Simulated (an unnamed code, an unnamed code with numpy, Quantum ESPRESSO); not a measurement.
# Quantum ESPRESSO and the unnamed code on the carriers of ZnH2 (invented, CdI2 type), part 4 of 4

Aim: do two plane-wave programs agree on the gap, masses and deformation potentials of ZnH2 (invented, CdI2 type)?

Quantum ESPRESSO 7.5 and the unnamed code; DFT PBEsol, scalar-relativistic, plane waves, GBRV ultrasoft pseudopotentials (the session's first sound run).

So far, gap (eV): step 4 (effective masses, Quantum ESPRESSO) 1.69. Also hole density-of-states mass at 300 K (m_e): step 5 (transport from the interpolated bands, Quantum ESPRESSO) 2.05.

## Step 8: Modes, infrared intensities and the static constant, Quantum ESPRESSO

The dynamical matrix is diagonalised with the sum rule, and the modes' dipoles give the ionic part of the static constant.

Input file dynmat.in:

```
 &input
    fildyn='g.dyn',
    asr='simple',
    fileig='dynmat.eig',
    lperm=.true.,
 /
```

Run with:

```bash
$ dynmat.x -in dynmat.in > dynmat.out
```

Numbers of over 12 decimals in the logs are rounded to 6 here.

Log:

```text
[banner, memory and clock lines left out]
Program DYNMAT v.7.5

     Reading Dynamical Matrix from file g.dyn
     ...Force constants read
     ...epsilon and Z* read
     A direction for q was not specified:TO-LO splitting will be absent

     Polarizability (A^3 units)
     multiply by 0.318412 for Clausius-Mossotti correction
        17.951702    0.000000    0.000000
         0.000000   17.951702   -0.000000
         0.000000    0.000000    6.544572

     IR activities are in (D/A)^2/amu units

# mode   [cm-1]    [THz]      IR
    1     -0.00   -0.0000    0.0000
    2     -0.00   -0.0000    0.0000
    3      0.00    0.0000    0.0000
    4    418.58   12.5486   72.2517
    5    418.58   12.5486   72.2518
    6    931.37   27.9218    6.3749
    7    988.90   29.6464    0.0000
    8    988.90   29.6464    0.0000
    9   1138.82   34.1410    0.0000

Electronic dielectric permittivity tensor (relative, adimensional)
         9.147476    0.000000    0.000000
         0.000000    9.147476   -0.000000
         0.000000    0.000000    3.970289

 ... with zone-center polar mode contributions
        40.913422   -0.000000    0.000000
        -0.000000   40.913422   -0.000000
         0.000000   -0.000000    4.536387

0     0.000000   0.000000   )
 (  0.705883   0.000000     0.041585   0.000000    -0.000000   0.000000   )
 ( -0.705883   0.000000    -0.041585   0.000000    -0.000000   0.000000   )
     freq (    9) =      34.141006 [THz] =    1138.821377 [cm-1]
 ( -0.000000   0.000000     0.000000   0.000000     0.000000   0.000000   )
 ( -0.000000   0.000000     0.000000   0.000000    -0.707107   0.000000   )
 (  0.000000   0.000000    -0.000000   0.000000     0.707107   0.000000   )
 **************************************************************************
```

Unit eigenvectors of the mass-weighted matrix after the sum rule; no LO-TO term. Modes at Γ, with each element's share of the kinetic energy:

| mode | frequency (cm⁻¹) | symmetry | Zn % | H % |
| --- | --- | --- | --- | --- |
| 1 | 0.0 | A_2u L_2' I | 97 | 3 |
| 2 | 0.0 | E_u L_3' I | 97 | 3 |
| 3 | 0.0 | E_u L_3' I | 97 | 3 |
| 4 | 418.6 | E_u L_3' I | 3 | 97 |
| 5 | 418.6 | E_u L_3' I | 3 | 97 |
| 6 | 931.4 | A_2u L_2' I | 3 | 97 |
| 7 | 988.9 | E_g L_3 R | 0 | 100 |
| 8 | 988.9 | E_g L_3 R | 0 | 100 |
| 9 | 1138.8 | A_1g L_1 R | 0 | 100 |

Displacements in mode 5 (418.6 cm⁻¹), the largest set to 1:
```
Zn1  0.02 -0.03  0.00
H2  -0.75  1.00  0.00
H3  -0.75  1.00  0.00
```

Displacements in mode 7 (988.9 cm⁻¹), the largest set to 1:
```
Zn1  0.00  0.00  0.00
H2  -0.06  1.00  0.00
H3   0.06 -1.00  0.00
```

Each mode apart, no LO-TO term. Lines of the infrared spectrum (strongest = 100):

| position (cm⁻¹) | lines merged | label | IR intensity, relative |
| --- | --- | --- | --- |
| 419 | 2 | E_u L_3' I | 100 |
| 931 | 1 | A_2u L_2' I | 4.4 |
| 989 | 2 | E_g L_3 R | 0.0 |
| 1139 | 1 | A_1g L_1 R | 0.0 |

ε₀ (ions relaxed, fixed cell):

```
40.91  0.00  0.00
 0.00 40.91  0.00
 0.00  0.00  4.54
```

The highest mode in this list at Γ, 1138.8 cm⁻¹, is mostly motion of H (100 % of the kinetic energy). The infrared spectrum is led by the line at 419 cm⁻¹ (E_u L_3' I).

## Step 9: Bands over the whole zone, the unnamed code

This step: DFT PBEsol, scalar-relativistic, plane waves, PAW; PAW set soft_1 (unnamed code).

Input file input.yaml:

```yaml
crystal:
  lattice:
    - [2.738822205, 3.0e-10, 0.0]
    - [-1.3694111028, 2.3718896058, 0.0]
    - [0.0, 0.0, 4.26220254]
  atoms:
    - { symbol: Zn, position: [0.0, 0.0, 0.0] }
    - { symbol: H, position: [0.3333333333, 0.6666666667, 0.2304447509] }
    - { symbol: H, position: [0.6666666667, 0.3333333333, 0.7695552491] }
kpoints:
  mp_grid: { grid: [12, 12, 6] }
  band_path:
    path:
      - [[0.0, 0.0, 0.0], [0.5, 0.0, 0.0], [0.33333333, 0.33333333, 0.0], [0.0, 0.0, 0.0], [0.0, 0.0, 0.5], [0.5, 0.0, 0.5], [0.33333333, 0.33333333, 0.5], [0.0, 0.0, 0.5]]
      - [[0.5, 0.0, 0.5], [0.5, 0.0, 0.0]]
      - [[0.33333333, 0.33333333, 0.5], [0.33333333, 0.33333333, 0.0]]
    npoints: 8
hamiltonian:
  xc: pbesol
  pseudopotentials: { kind: paw, paw: { folder: soft_1 }, xc_functional: pbe }
scf:
  occupations: { method: gaussian, width: 0.01 }
  n_extra_bands: 9
output:
  eigenvalues: true
  boltztrap: { nscf_kmesh: [18, 18, 10] }
checkpoint:
  read: start.run
  write: ck
  compress: false
  write_wavefunctions: false
  write_every: 100000
```

Run with:

```bash
$ dft run input.yaml --threads 4 --pin off --max-ram 9216MiB --backend cpu --events-out ev --progress --plain --runs-dir out
```

Log:

```text
Warning: checkpoint.read: basis.xc_grid differs: saved 2, current 1 (points along each axis for each point of the dense box; where the key is left out runs that use forces, runs that use the stress, dielectric runs by a finite field, finite-displacement phonons, runs of phonons.displacement_patterns under a GGA or a meta-GGA, phonons by method: dfpt, dielectric runs by the response, runs on support functions, runs on [...]
[...]
--- Band table (eV; the first three rows and the last of 100) ---
  k-point 0: bands = [... 3 lower, -2.2329, -1.7802, -1.7802, 1.1354, 8.4357, 18.1245, 19.4946, 21.9444, ... 5 higher]
  k-point 1: bands = [... 3 lower, -2.2327, -1.7810, -1.7810, 0.5816, 9.4267, 18.0622, 19.2598, 22.0499, ... 5 higher]
  k-point 2: bands = [... 3 lower, -2.1191, -1.7824, -1.7824, -0.4200, 11.7426, 17.0225, 19.1976, 22.2822, ... 5 higher]
  k-point 99: bands = [... 3 lower, -2.1720, -1.8196, 3.0639, 3.0639, 6.8908, 9.8664, 9.8664, 10.0807, ... 5 higher]
[key lines of the parts left out:]
SCF converged after 2 iterations
Free energy (F): -3311.406298 eV
Fermi energy:    5.259867 eV
```

It took 1.7 s on 4 threads; peak memory 0.37 GiB; 5.7 s of CPU time.

This step gave:

| Quantity | Value |
| --- | --- |
| free energy | -3311.4063 eV |
| energy per atom | -1103.8021 eV |
| volume per atom | 9.229 Å³/atom |
| gap on the ground-state mesh | 1.741 eV |
| direct gap on the ground-state mesh | 3.174 eV |

The electronic bands at the labelled points (eV, zero at the Fermi level of the run; v1 is the highest filled band, c1 the lowest empty one):

| point | v2 | v1 | c1 | c2 | c3 | c4 |
| --- | --- | --- | --- | --- | --- | --- |
| Γ | -7.04 | -4.12 | 3.18 | 12.87 | 14.23 | 16.68 |
| halfway | -7.09 | -2.16 | 4.52 | 5.93 | 9.82 | 12.05 |
| M | -5.51 | -2.24 | 3.46 | 4.56 | 8.42 | 9.96 |
| halfway | -4.43 | -2.05 | 2.67 | 5.25 | 6.99 | 8.86 |
| K | -2.50 | -2.50 | 0.87 | 6.72 | 6.72 | 7.67 |
| halfway | -6.92 | -1.68 | 4.98 | 6.25 | 6.39 | 11.84 |
| Γ | -7.04 | -4.12 | 3.18 | 12.87 | 14.23 | 16.68 |
| halfway | -7.04 | -5.18 | 5.22 | 12.49 | 13.88 | 16.90 |
| A | -7.04 | -6.21 | 8.98 | 9.62 | 14.15 | 16.72 |
| halfway | -7.07 | -3.98 | 5.97 | 7.81 | 11.32 | 12.55 |
| L | -5.10 | -1.87 | 1.92 | 2.15 | 10.42 | 11.60 |
| halfway | -4.06 | -1.72 | 2.05 | 2.82 | 6.16 | 8.68 |
| H | -2.20 | -2.20 | 1.63 | 4.61 | 4.61 | 4.82 |
| halfway | -6.77 | -3.44 | 5.97 | 6.46 | 9.15 | 11.52 |
| A | -7.04 | -6.21 | 8.98 | 9.62 | 14.15 | 16.72 |
| jump to L | -5.10 | -1.87 | 1.92 | 2.15 | 10.42 | 11.60 |
| halfway | -5.31 | -2.07 | 2.50 | 3.29 | 9.83 | 10.17 |
| M | -5.51 | -2.24 | 3.46 | 4.56 | 8.42 | 9.96 |
| jump to H | -2.20 | -2.20 | 1.63 | 4.61 | 4.61 | 4.82 |
| halfway | -2.36 | -2.36 | 1.18 | 5.47 | 5.47 | 6.09 |
| K | -2.50 | -2.50 | 0.87 | 6.72 | 6.72 | 7.67 |

The electronic bands as a text plot (rows in eV, shown from -7.1 to 4.8 only):

```
    4.6 |   +   ++     +                +     ++  +         +
    4.1 |  + +          + ++           +      +            +
    3.6 | +     ++          +  +                ++          +
    3.1 |+    ++  +          ++          +   +   +        ++
    2.6 |              +                +   +            ++
    2.1 |          +                      ++++  +        +
    1.6 |           + +                  +    ++             +
    1.1 |            +                                        +++
    0.6 |
    0.1 |
   -0.4 |
   -0.9 |              **
   -1.4 |    **       *                         **
   -1.9 |      *  ***    *               ******          **
   -2.4 |   *   **   *    **            *      *  *        ******
   -2.9 |  *                           *      *
   -3.4 | *         *       *                   *  *
   -3.9 |*         *  *      *        *      *
   -4.4 |                     **            *       *
   -4.9 |         *                  *    **     *
   -5.4 |       **     *        *   *    *           **  ****
   -5.9 |      *                 * *              *    *
   -6.4 |               *         *     *               *
   -6.8 |******          ***************           ******
         Γ      M    K        Γ   A       L    H       A|L M|H  K
```

The path shows an indirect gap of 1.74 eV (valence top between K and Γ, conduction bottom at K). The least direct gap is 2.92 eV.

## Step 10: Effective masses, the unnamed code

input.yaml, the sections that differ from step 9:

```yaml
kpoints:
  mp_grid: { grid: [12, 12, 6] }
output:
  eigenvalues: true
  eigenstates:
    kpoints:
      - [0.333333333, 0.333333333, 0.0]
      - [0.33682051, 0.331589745, 0.0]
      - [0.333333333, 0.336353317, 0.0]
      - [0.333333333, 0.333333333, 0.005426805]
      - [0.33579914, 0.334235881, 0.0]
      - [0.33579914, 0.329964979, 0.0]
      - [0.33579914, 0.33210043, 0.00383733]
      - [0.33579914, 0.33210043, -0.00383733]
      [... 151 more points cut here ...]
# crystal, hamiltonian, scf, checkpoint: as in step 9
```

Log:

```text
[...]
Crystal: 3 atoms, lattice volume = 27.688 Å³
Basis set: ecut = 420 eV, 537 PW (Γ)
Bands: 16, of which v1, the nominal top of the filled ones, is band 7 counted from 1 (6 counted from 0)
Symmetry: 12 space group operations
[...]
k-points: 100 of 864
[...]
--- Band table (eV; the first three rows and the last of 100) ---
  k-point 0: bands = [... 3 lower, -2.2329, -1.7802, -1.7802, 1.1354, 8.4357, 18.1245, 19.4946, 21.9444, ... 5 higher]
  k-point 1: bands = [... 3 lower, -2.2327, -1.7810, -1.7810, 0.5816, 9.4267, 18.0622, 19.2598, 22.0499, ... 5 higher]
  k-point 2: bands = [... 3 lower, -2.1191, -1.7824, -1.7824, -0.4200, 11.7426, 17.0225, 19.1976, 22.2822, ... 5 higher]
  k-point 99: bands = [... 3 lower, -2.1720, -1.8196, 3.0639, 3.0639, 6.8908, 9.8664, 9.8664, 10.0807, ... 5 higher]
[key lines of the parts left out:]
SCF converged after 2 iterations
Free energy (F): -3311.406298 eV
Fermi energy:    5.259867 eV
```

Run time: 1.2 s. Hardware: 4 threads; peak memory 0.34 GiB.

This step gave:

```yaml
gap: 1.683 eV
```

Principal masses from central differences at 0.008 and 0.03 1/Å; none where several bands meet, where no mass tensor could be fitted or where the gap at the point is too small for a parabola. Band extrema:

| band | point | k1 | k2 | k3 | valleys in the zone | degeneracy | E - E_VBM (eV) | direct gap there (eV) | m1 (m_e) | m2 (m_e) | m3 (m_e) | DOS mass of one valley (m_e) | conductivity mass (m_e) | non-parabolicity (1/eV) |
| --- | --- | --- | --- | --- | --- | --- | --- | --- | --- | --- | --- | --- | --- | --- |
| conduction | K | 0.3333 | 0.3333 | 0 | 2 | 1 | 1.683 | 3.373 | 0.215 | 0.215 | 1.55 | 0.415 | 0.301 | - |
| conduction | (0,0.44,-0.42) | 0 | 0.4402 | -0.418 | 6 | 1 | 2.261 | 3.163 | 0.132 | 0.761 | 1.12 | 0.483 | 0.307 | - |
| valence | Γ-K 0.70 | 0.2347 | 0.2347 | 0 | 6 | 1 | 0 | 3.981 | 0.316 | 0.557 | 1.15 | 0.586 | 0.514 | - |

Cartesian directions of the cell. Directional masses, by row:

| band | point | branch from the edge | offset from the edge (eV) | m along 100 (m_e) | m along 010 (m_e) | m along 001 (m_e) | m along 110 (m_e) | m along 101 (m_e) | m along 011 (m_e) | m along 111 (m_e) |
| --- | --- | --- | --- | --- | --- | --- | --- | --- | --- | --- |
| conduction | K | 1 | 0 | 0.215 | 0.215 | 1.55 | 0.215 | 0.377 | 0.377 | 0.301 |
| conduction | (0,0.44,-0.42) | 1 | 0 | 1.12 | 0.135 | 0.675 | 0.242 | 0.842 | 0.183 | 0.254 |
| valence | Γ-K 0.70 | 1 | 0 | 0.492 | 0.362 | 0.993 | 0.327 | 0.818 | 0.483 | 0.431 |

The refined gap is 1.683 eV, 58 meV under the value on the ground-state mesh, which misses an extremum.

## Step 11: Transport from the interpolated bands, the unnamed code

This step: DFT PBEsol, scalar-relativistic, plane waves, PAW; PAW set soft_1 (unnamed code with numpy post-processing).

Numbers from this step:

| Property | Result |
| --- | --- |
| hole density-of-states mass at 300 K | 2.06 m_e, all valleys |
| electron density-of-states mass at 300 K | 0.679 m_e, all valleys; rough where light |
| gap used | 1.683 eV |

Mean of the diagonal. The Seebeck coefficient by n-type doping:

| n-type doping (cm^-3) | 300 K (μV/K) | 600 K (μV/K) | 900 K (μV/K) |
| --- | --- | --- | --- |
| 1.0e17 | -639 | -729 | -781 |
| 1.0e18 | -441 | -530 | -586 |
| 3.0e18 | -347 | -436 | -491 |
| 1.0e19 | -247 | -334 | -388 |
| 3.0e19 | - | -243 | -296 |
| 1.0e20 | - | -152 | -200 |
| 3.0e20 | - | -86.6 | -127 |
| 1.0e21 | -25.4 | -53.9 | -87.5 |

Mean of the diagonal. Table of Seebeck coefficient by p-type doping:

| p-type doping (cm^-3) | 300 K (μV/K) | 600 K (μV/K) | 900 K (μV/K) |
| --- | --- | --- | --- |
| 1.0e17 | 787 | 883 | 941 |
| 1.0e18 | 589 | 685 | 747 |
| 3.0e18 | 494 | 590 | 652 |
| 1.0e19 | 391 | 487 | 549 |
| 3.0e19 | 299 | 393 | 455 |
| 1.0e20 | 202 | 292 | 353 |
| 3.0e20 | 125 | 206 | 263 |
| 1.0e21 | 66.4 | 126 | 175 |

Settings: bands on 18×18×10 points, 1863 star functions (5 a point), sums on 96×96×55; no shift of the gap.

The thermal density-of-states mass of electrons, 0.68 mₑ, agrees with 0.66 mₑ from the curvature and the valley count.

## Step 12: Deformation potentials, the unnamed code

This step gave:

| Quantity | Value |
| --- | --- |
| modulus for uniform scaling (Voigt) | 43 GPa |
| conduction volume potential | -4.496 eV, from the electrostatic potential at the nuclei |
| valence volume potential | -2.44 eV, from the electrostatic potential at the nuclei |
| longitudinal constants | 119.6, 119.6, 16.2 GPa, along x, y and z of the run's Cartesian frame, ions relaxed |
| effective acoustic potentials | 5.96, 2.92 eV, electrons and holes, as the scattering model takes them: the volume part, with a shear part where a uniaxial potential or b and d were obtained; below cubic symmetry the r.m.s. over the strain directions that were run, each counted once |
| bulk modulus | 13.9 GPa |
| volume deformation potential of the gap | -2.056 eV, dE_gap/dlnV |
| pressure coefficient of the gap | -213 meV/GPa |

Central differences at +-0.005; hydro per unit volume strain; mean over a degenerate set; potential at the nuclei: smooth potential under a Gaussian of 0.2 Å, mean over atoms; neither reference gives absolute potentials. Deformation, by row:

| strain | band | point | kx (Å⁻¹) | ky (Å⁻¹) | kz (Å⁻¹) | dE/d(strain), from the electrostatic potential at the nuclei (eV) | the same from the deepest semicore band (eV) | lowest branch less the mean (eV) | highest branch less the mean (eV) |
| --- | --- | --- | --- | --- | --- | --- | --- | --- | --- |
| hydro | conduction | K | -1.529 | 0 | 0 | -4.496 | - | - | - |
| hydro | conduction | (0,0.44,-0.42) | -1.01 | 0.583 | 0.616 | -0.859 | - | - | - |
| hydro | valence | Γ-K 0.70 | -1.077 | 0 | 0 | -2.44 | - | - | - |
| xx | conduction | K | -1.529 | 0 | 0 | -8.029 | - | - | - |
| xx | conduction | (0,0.44,-0.42) | -1.01 | 0.583 | 0.616 | -5.394 | - | - | - |
| xx | conduction | (0,0.44,-0.42) | 0 | -1.166 | 0.616 | 3.61 | - | - | - |
| xx | valence | Γ-K 0.70 | -1.077 | 0 | 0 | -6.162 | - | - | - |
| xx | valence | Γ-K 0.70 | -0.538 | -0.933 | 0 | -0.913 | - | - | - |
| zz | conduction | K | -1.529 | 0 | 0 | 2.55 | - | - | - |
| zz | conduction | (0,0.44,-0.42) | -1.01 | 0.583 | 0.616 | 2.416 | - | - | - |
| zz | valence | Γ-K 0.70 | -1.077 | 0 | 0 | -1.952 | - | - | - |

One per cent more volume, by uniform scaling, moves the gap of 1.68 eV by -21 meV.

## Step 13: Zone-centre phonons and dielectric response, the unnamed code

The force constants come from the linear response of the density to a displacement.

This step: DFT PBEsol, scalar-relativistic, plane waves, PAW; PAW set soft_1 (unnamed code).

input.yaml, the sections that differ from step 10:

```yaml
scf:
  occupations: { method: fixed }
output:
  eigenvalues: true
phonons:
  method: dfpt
  dielectric: true
  rigid_motions: translations
# crystal, kpoints, hamiltonian: as in step 10
# checkpoint: removed
```

Log:

```text
[...]
Crystal: 3 atoms, lattice volume = 27.688 Å³
Basis set: ecut = 420 eV, 537 PW (Γ), exchange–correlation on 40×40×60 points (8 copies of the dense FFT grid, shifted against one another)
Bands: 11, of which v1, the nominal top of the filled ones, is band 7 counted from 1 (6 counted from 0)
Symmetry: 12 space group operations
k-points: 242 of 864 (irreducible under 2 space group operations, time reversal used)
[...]
optical modes at Γ + LO–TO along q̂ = [1.0000, 0.0000, 0.0000]:
      ω (cm⁻¹)  modes    IR ((D/Å)²/amu)
[...]
optical modes at Γ + LO–TO along q̂ = [0.0000, 1.0000, 0.0000]:
      ω (cm⁻¹)  modes    IR ((D/Å)²/amu)
[...]
optical modes at Γ + LO–TO along q̂ = [0.0000, 0.0000, 1.0000]:
      ω (cm⁻¹)  modes    IR ((D/Å)²/amu)
        424.79      2           144.4274
        990.14      2             0.0000
        994.54      1             6.3669
       1139.30      1             0.0000
[key lines of the parts left out:]
SCF converged after 10 iterations
Free energy (F): -3311.406302 eV
Fermi energy:    4.389120 eV
```

It took 19 s on 4 threads; peak memory 0.69 GiB.

This step gave:

| Property | Result |
| --- | --- |
| VBM k | -0.5, 0.25, 0 |
| CBM k | 0.3333, 0.3333, 0 |
| point group | -3m |

ε∞:

```
9.19 0.00 0.00
0.00 9.19 0.00
0.00 0.00 3.95
```

ε₀ (ions relaxed, fixed cell):

```
40.02  0.00  0.00
 0.00 40.02  0.00
 0.00  0.00  4.52
```

Born charge (rows field, columns displacement) (e), principal values of the symmetric part by kind of site:

| atom | atoms with these values | low | middle | high | mean |
| --- | --- | --- | --- | --- | --- |
| Zn1 | 1 | 0.73 | 2.47 | 2.47 | 1.89 |
| H2 | 2 | -1.24 | -1.24 | -0.37 | -0.95 |

In full for Zn1:

```
2.47 0.00 0.00
0.00 2.47 0.00
0.00 0.00 0.73
```

The ions raise the dielectric constant from 7.45 to 28.2, as means over the axes. At Γ itself the modes leave out the LO-TO term; with it the longitudinal polar modes lie above their transverse partners.

## Step 14: Summary of results

- gap: 1.69 (Quantum ESPRESSO), 1.68 (unnamed code) eV
- electron conductivity mass: 0.301 (Quantum ESPRESSO), 0.301 (unnamed code) mₑ
- Seebeck, n-type 1e19 cm⁻³, 300 K: -247 (Quantum ESPRESSO), -247 (unnamed code) µV/K
- Seebeck, p-type 1e19 cm⁻³, 300 K: 391 (Quantum ESPRESSO), 391 (unnamed code) µV/K
- volume deformation potential of the gap: -2.05 (Quantum ESPRESSO), -2.06 (unnamed code) eV
- pressure coefficient of the gap: -198 (Quantum ESPRESSO), -213 (unnamed code) meV/GPa
- bulk modulus: 14.8 (Quantum ESPRESSO), 13.9 (unnamed code) GPa
- ε∞: 7.42 (Quantum ESPRESSO), 7.45 (unnamed code)
- static dielectric constant: 28.8 (Quantum ESPRESSO), 28.2 (unnamed code)

What this shows: The gaps differ by 3 meV. Among the quantities of the table that exceed 0.2 in their units, and the masses, the largest relative difference is in the pressure coefficient of the gap (7 %), and the median over these 9 is 0.5 %. The programs use different potentials, which explains part of the differences. The dielectric responses stand on different k-meshes in the two programs, which bears on ε∞ and the Born charges. Potentials of a single edge depend on each program's reference level, so only differences of edges are ranked here. The runs shown took (CPU time) 80 s in the unnamed code, on shared hosts. The structure was relaxed in Quantum ESPRESSO beforehand. The strained runs behind the potentials are not shown. Semilocal functionals usually give gaps that are too small, and light masses that are too light along with them. The structure was built on a prototype and is not known to exist; its stability against other structures was not tested. The PAW files were made for PBE, whichever functional acts on the valence electrons. Below cubic symmetry pressure strains the axes unequally, so the pressure coefficient is built from the potentials along the axes and differs from −a/B.

[Launcher and loader lines and one remark on files are left out of these logs.]

[Logs are printed without paths, hosts, clocks, repeated set-up lines and the standing remarks that a program may print on its own settings, such as how far it seeks lower states.]

[Hosts, paths, dates, database ids (printed as entryN), source tags and the programs' standing remarks are cut or masked in the printed files.]
